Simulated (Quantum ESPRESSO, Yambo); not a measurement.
Planning a run of Quantum ESPRESSO 7.5 on SnBr2 (2H monolayer). The input:

```
&control
  calculation = 'scf'
  prefix = 'x'
  outdir = 'o'
  pseudo_dir = 'pseudo'
/
&system
  ibrav = 0
  nat = 3
  ntyp = 2
  ecutwfc = 84.0
  nbnd = 33
  force_symmorphic = .true.
/
&electrons
  conv_thr = 1e-10
  electron_maxstep = 80
  mixing_beta = 0.5
/
ATOMIC_SPECIES
  Sn 118.71 Sn.upf
  Br 79.904 Br.upf
CELL_PARAMETERS angstrom
  4.0806355806 -0.0000000002 0.0000000000
  -2.0403177902 3.5339340764 0.0000000000
  0.0000000000 0.0000000000 16.0000000000
ATOMIC_POSITIONS crystal
  Sn 0.3333333333 0.6666666667 0.5000000000
  Br 0.6666666667 0.3333333333 0.6181767954
  Br 0.6666666667 0.3333333333 0.3818232046
K_POINTS automatic
  9 9 1 0 0 0
```

```sh
OMP_NUM_THREADS=1 mpirun -n 4 pw.x -nk 4 -in pw.in > pw.out
```

**Question.** How long will it take on 4 MPI ranks of Arm Neoverse V1, shared host, and how much memory?

It took 46 s; on shared hardware allow 23 s to 93 s. Peak host memory was 0.83 GiB.

[Paths, hosts, dates, memory and timing lines, banners, echoed tables and standing remarks are left out of the program output.]

[Logs are printed without paths, hosts, clocks, repeated set-up lines and the standing remarks that a program may print on its own settings, such as how far it seeks lower states.]

[Runs of the session that timed out or met a known fault of the program may be left out.]

[Hosts, paths, dates, database ids (printed as entryN), source tags and the programs' standing remarks are cut or masked in the printed files.]
